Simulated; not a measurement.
# What other settings do to the phonons of SnGe (model cell, started as rocksalt type), part 2 of 2

Which inputs matter for the phonons of SnGe (model cell, started as rocksalt type), and which break the run?

DFT PBEsol, scalar-relativistic, plane waves, PAW; PAW set soft_1.

So far, highest frequency on the path or at a solved wavevector (cm⁻¹): step 3 (phonons on a q mesh) 159.

The structure was built from a prototype and need not be the compound's stable phase.

### Step 5. Test: cold smearing 0.2 eV

The change under test: cold smearing 0.2 eV. Smearing changes how the states near the Fermi level or the gap screen a displacement. Against the base run the input also has a 2×2×2 q mesh.

This step: DFT PBEsol, scalar-relativistic, plane waves, PAW; PAW set soft_1.

Input file input.yaml:

```yaml
crystal:
  lattice:
    - [0.0, 2.8520754066, 2.8520754066]
    - [2.8520754066, 0.0, 2.8520754066]
    - [2.8520754066, 2.8520754066, 0.0]
  atoms:
    - { symbol: Ge, position: [0.0, 0.0, 0.0] }
    - { symbol: Sn, position: [0.5, 0.5, 0.5] }
kpoints:
  mp_grid: { grid: [12, 12, 12] }
hamiltonian:
  xc: pbesol
  pseudopotentials: { kind: paw, paw: { folder: soft_1 }, xc_functional: pbe }
scf:
  occupations: { method: cold, width: 0.2 }
output:
  eigenvalues: true
phonons:
  method: dfpt
  qmesh: [2, 2, 2]
  temperatures: { t_max: 1000, t_step: 50 }
  qpath:
    path:
      - [[0.0, 0.0, 0.0], [0.5, 0.0, 0.5], [0.625, 0.25, 0.625]]
      - [[0.375, 0.375, 0.75], [0.0, 0.0, 0.0], [0.5, 0.5, 0.5], [0.5, 0.25, 0.75], [0.5, 0.0, 0.5]]
    npoints: 10
```

Run with:

```console
$ dft run input.yaml --threads 4 --pin off --max-ram 10240MiB --backend cpu --events-out ev --progress --plain --runs-dir out
```

Numbers of over 12 decimals in the logs are rounded to 6 here.

Output:

```text
[...]
Crystal: 2 atoms, lattice volume = 46.399 Å³
Basis set: ecut = 420 eV, 893 PW (Γ), exchange–correlation on 54×54×54 points (8 copies of the dense FFT grid, shifted against one another)
Bands: 18, of which v1, the nominal top of the filled ones, is band 14 counted from 1 (13 counted from 0)
Symmetry: 48 space group operations
k-points: 72 of 1728
[...]
SCF iter   1: F=—  HF=-10203.125812 eV  |F-HF|=—  |Δ(HF+E_count)|=         —  Δρ=1.71e-2  dr2=1.24e-1  ethr=3.10e-3  ⟨swp⟩=5.6  Hψ=6301  notcnv=0
[...]
SCF iter  11: F=-10203.104997 eV  HF=-10203.104997 eV  |F-HF|=0.00e0  |Δ(HF+E_count)|=  5.46e-12  S|Δr|=    0.00e0  Δρ=1.44e-8  dr2=5.89e-14  ethr=1.00e-12  ⟨swp⟩=5.7  Hψ=4976  notcnv=0
SCF 1 converged in 11 iterations: F = -10203.104997 eV  dr2 = 5.89e-14
[...]
SCF iter   6: F=-10203.104997 eV  HF=-10203.104997 eV  |F-HF|=1.82e-11  |Δ(HF+E_count)|=  3.64e-12  S|Δr|=    0.00e0  Δρ=1.75e-7  dr2=7.22e-12  ethr=1.00e-12  ⟨swp⟩=2.0  Hψ=2309  notcnv=0
SCF 2 converged in 6 iterations: F = -10203.104997 eV  dr2 = 7.22e-12
[...]
SCF converged after 11 iterations
[...]
Free energy (F): -10203.104997 eV
[...]
Internal energy: -10203.101524 eV  (E = F + TS)
E sigma→0 (E₀):  -10203.103839 eV
Entropy (-TS):   -0.003473 eV (-1.736 meV/atom)
Fermi energy:    10.457061 eV
[...]
--- Band table (eV; the first three rows and the last of 72) ---
  k-point 0: bands = [... 10 lower, -1.5634, 9.9536, 10.6251, 10.6251, 10.6251, 16.6574, 16.6574, 16.6574]
  k-point 1: bands = [... 10 lower, -1.4692, 8.8271, 10.6284, 10.6284, 11.5028, 16.0968, 16.0968, 16.1707]
  k-point 2: bands = [... 10 lower, -1.1871, 7.3281, 10.6535, 10.6535, 12.2197, 15.0824, 15.0824, 15.4999]
  k-point 71: bands = [... 10 lower, 2.5555, 3.6504, 6.2375, 6.2375, 12.9044, 13.2860, 17.1108, 17.1108]
[...]
ASR residual: 1.489e-5 → 0.000e0 eV/Å²; symmetrization residual: 9.757e-6 eV/Å²
  ASR residual per site (eV/Å²): 1.49e-5 5.38e-6
  Γ frequencies (cm⁻¹): 0.00 0.00 0.00 135.84 135.84 135.84
--- Phonons (arbitrary-q DFPT): 3 irreducible q on the 2×2×2 mesh ---
[...]
interpolated dispersion: 62 rows × 6 modes
[...]
```

Wall time 42 s (4 threads of Arm Neoverse V2, shared host); peak memory 1.2 GiB.

Numbers from this step:

```yaml
sum_rule_residual_before_enforcement: 1.49e-5 eV/Å²
lowest_frequency_on_the_path: -9.517 cm⁻¹
highest_frequency_on_the_path_or_at_a_solved_wavevector: 155.6 cm⁻¹
highest_optical_mode_at_the_zone_centre_no_lo_to_term: 135.8 cm⁻¹
lowest_optical_zone_centre_mode: 135.8 cm⁻¹
lowest_mode_on_the_q_mesh_acoustic_modes_at_gamma_apart: -9.52 cm⁻¹
```

Frequencies (cm⁻¹) solved at each irreducible wavevector; negative means imaginary. Frequencies by wavevector, by row:

```csv
q in reciprocal lattice units,star,mode 1,mode 2,mode 3,mode 4,mode 5,mode 6
0 0 0,1,0,0,0,135.8,135.8,135.8
0 0 -0.5,4,92,92,110,110,116.1,130.3
0 -0.5 -0.5,3,-9.5,-9.5,38.7,153.5,153.5,155.6
```

Patterns of degenerate modes are one choice out of their space. The modes at Γ (shares of kinetic energy by element, %):

```csv
mode,frequency (cm⁻¹),symmetry,Ge %,Sn %
1,0.0,acoustic,38,62
2,0.0,acoustic,38,62
3,0.0,acoustic,38,62
4,135.8,T1u,62,38
5,135.8,T1u,62,38
6,135.8,T1u,62,38
```

With cold smearing 0.2 eV the modes at Γ move by up to 1.4 cm⁻¹.

### Step 6. Test: a typed displacement of 0.01 Å

The change under test: a typed displacement of 0.01 Å. A short step drowns in force noise and a long one picks up anharmonic terms. Against the base run the input also has finite displacements, to which this key belongs, in place of linear response, in a 2×2×2 supercell.

Changes to input.yaml since step 5:

```diff
@@ -14,3 +14,3 @@
 scf:
-  occupations: { method: cold, width: 0.2 }
+  occupations: { method: methfessel_paxton, width: 0.2 }
 output:
@@ -18,4 +18,4 @@
 phonons:
-  method: dfpt
-  qmesh: [2, 2, 2]
+  method: fd
+  supercell: [2, 2, 2]
   temperatures: { t_max: 1000, t_step: 50 }
@@ -26 +26,2 @@
     npoints: 10
+  amplitude: 0.01
```

Output:

```text
[...]
Crystal: 16 atoms, lattice volume = 371.196 Å³
Basis set: ecut = 420 eV, 7343 PW (Γ), exchange–correlation on 108×108×108 points (8 copies of the dense FFT grid, shifted against one another)
Bands: 131, of which v1, the nominal top of the filled ones, is band 112 counted from 1 (111 counted from 0)
Symmetry: 384 space group operations
k-points: 16 of 216
[...]
SCF iter   1: F=—  HF=-81624.825835 eV  |F-HF|=—  |Δ(HF+E_count)|=         —  Δρ=5.37e-7  dr2=9.61e-10  ethr=4.46e-12  ⟨swp⟩=3.0  Hψ=5393  notcnv=0
[...]
SCF iter   2: F=-81624.825835 eV  HF=-81624.825835 eV  |F-HF|=1.89e-10  |Δ(HF+E_count)|=  2.62e-10  S|Δr|=    0.00e0  Δρ=3.51e-7  dr2=3.63e-10  ethr=1.00e-12  ⟨swp⟩=3.9  Hψ=6052  notcnv=0
SCF 1 converged in 2 iterations: F = -81624.825835 eV  dr2 = 3.63e-10
[...]
Crystal: 2 atoms, lattice volume = 46.399 Å³
Basis set: ecut = 420 eV, 893 PW (Γ), exchange–correlation on 54×54×54 points (8 copies of the dense FFT grid, shifted against one another)
Bands: 18, of which v1, the nominal top of the filled ones, is band 14 counted from 1 (13 counted from 0)
Symmetry: 48 space group operations
k-points: 72 of 1728
[...]
SCF iter   2: F=-10203.103229 eV  HF=-10203.103229 eV  |F-HF|=5.31e-10  |Δ(HF+E_count)|=   4.19e-6  S|Δr|=    0.00e0  Δρ=8.72e-7  dr2=2.30e-10  ethr=1.39e-12  ⟨swp⟩=6.5  Hψ=5638  notcnv=0
SCF 2 converged in 2 iterations: F = -10203.103229 eV  dr2 = 2.30e-10
[...]
Symmetry: 8 space group operations
k-points: 30 of 216 (time reversal used)
[...]
SCF iter   8: F=-81624.825652 eV  HF=-81624.825652 eV  |F-HF|=0.00e0  |Δ(HF+E_count)|=  1.46e-11  S|Δr|=    0.00e0  Δρ=8.36e-8  dr2=4.99e-11  ethr=1.00e-12  ⟨swp⟩=5.0  Hψ=12523  notcnv=0
SCF 3 converged in 8 iterations: F = -81624.825652 eV  dr2 = 4.99e-11
[...]
SCF iter   8: F=-81624.825630 eV  HF=-81624.825630 eV  |F-HF|=2.91e-11  |Δ(HF+E_count)|=  8.73e-11  S|Δr|=    0.00e0  Δρ=8.88e-8  dr2=4.53e-11  ethr=1.00e-12  ⟨swp⟩=5.0  Hψ=12730  notcnv=0
SCF 4 converged in 8 iterations: F = -81624.825630 eV  dr2 = 4.53e-11
[...]
SCF converged after 2 iterations
[...]
Free energy (F): -81624.825835 eV
[...]
Internal energy: -81624.815676 eV  (E = F + TS)
E sigma→0 (E₀):  -81624.823296 eV
Entropy (-TS):   -0.010159 eV (-0.635 meV/atom)
Fermi energy:    10.458770 eV
[...]
--- Band table (eV; the first three rows and the last of 16) ---
  k-point 0: bands = [... 108 lower, 11.3847, 11.3847, 11.3847, 11.3847, 11.3847, 11.3847, 11.3847, 11.3847, ... 15 higher]
  k-point 1: bands = [... 108 lower, 10.5779, 10.5779, 10.5779, 10.6277, 10.6277, 11.1695, 11.1695, 11.5020, ... 15 higher]
  k-point 2: bands = [... 108 lower, 9.6758, 9.6758, 9.6758, 10.6257, 10.6257, 10.6257, 10.6528, 10.6528, ... 15 higher]
  k-point 15: bands = [... 108 lower, 9.8187, 9.8187, 10.3367, 10.3367, 10.3885, 10.3885, 11.8719, 11.8719, ... 15 higher]
--- Phonons: 2 displaced members + reference (amplitude 0.01 Å, Σ member SCF iterations 16) ---
  symmetry images taken by strict's conditions (phonons.symmetry_images: auto; settled by no image being taken that strict refuses)
  ASR residual: 8.907e-5 → 0.000e0 eV/Å²; symmetrization residual: 5.988e-6 eV/Å²
  largest component of a force at the reference: 2.8e-28 eV/Å
  ASR residual per site (eV/Å²): 9.85e-6 8.91e-5
  Γ frequencies (cm⁻¹): 0.00 0.00 0.00 137.29 137.29 137.29
[...]
```

Elapsed: 67 s, on 4 threads; peak memory 2 GiB; 4.4 min of CPU time.

Numbers from this step:

| Item | Value |
| --- | --- |
| atoms in the supercell | 16 |
| sum-rule residual before enforcement | 8.91e-5 eV/Å² |
| lowest frequency on the path | -11.46 cm⁻¹ |
| highest frequency on the path or at a solved wavevector | 153.8 cm⁻¹ |
| highest optical mode at the zone centre (no LO-TO term) | 137.3 cm⁻¹ |
| lowest optical zone-centre mode | 137.3 cm⁻¹ |

Patterns of degenerate modes are one choice out of their space. Modes at Γ, with each element's share of the kinetic energy:

```csv
mode,frequency (cm⁻¹),symmetry,Ge %,Sn %
1,0.0,acoustic,38,62
2,0.0,acoustic,38,62
3,0.0,acoustic,38,62
4,137.3,T1u,62,38
5,137.3,T1u,62,38
6,137.3,T1u,62,38
```

With finite displacements and a typed displacement of 0.01 Å in place of linear response, the modes at Γ move by less than 0.1 cm⁻¹.

### Step 7. Outcome

```
highest optical mode at the zone centre (no LO-TO term), base                           : 137 cm⁻¹
lowest optical zone-centre mode, base                                                   : 137 cm⁻¹
highest optical mode at the zone centre (no LO-TO term), cold smearing 0.2 eV           : 136 cm⁻¹
lowest optical zone-centre mode, cold smearing 0.2 eV                                   : 136 cm⁻¹
highest optical mode at the zone centre (no LO-TO term), a typed displacement of 0.01 Å : 137 cm⁻¹
lowest optical zone-centre mode, a typed displacement of 0.01 Å                         : 137 cm⁻¹
```

What this shows: Of the tests that ran, the largest move (1.4 cm⁻¹) comes with cold smearing 0.2 eV. With a key typed from memory the run was refused at the start: a misspelt key. With cold smearing 0.2 eV the modes at Γ move by up to 1.4 cm⁻¹. With finite displacements and a typed displacement of 0.01 Å in place of linear response, the modes at Γ move by less than 0.1 cm⁻¹. The base run itself has imaginary modes: it ran to its end, but the structure is not a minimum. With no gap, or one that is small against the smearing, the frequencies hang on the k mesh and the smearing, most of all near Kohn anomalies. Spin-orbit coupling is left out, which can matter for the heavy elements here. The PAW files were made for PBE and serve the other functionals too. The starting cell was built on a prototype and not taken from a measurement, so the phase need not exist. These are harmonic frequencies at zero temperature: anharmonic shifts, linewidths and thermal expansion are left out.

[Logs are printed without paths, hosts, clocks, repeated set-up lines and the standing remarks that a program may print on its own settings, such as how far it seeks lower states.]

[Hosts, paths, dates, database ids (printed as entryN), source tags and the programs' standing remarks are cut or masked in the printed files.]
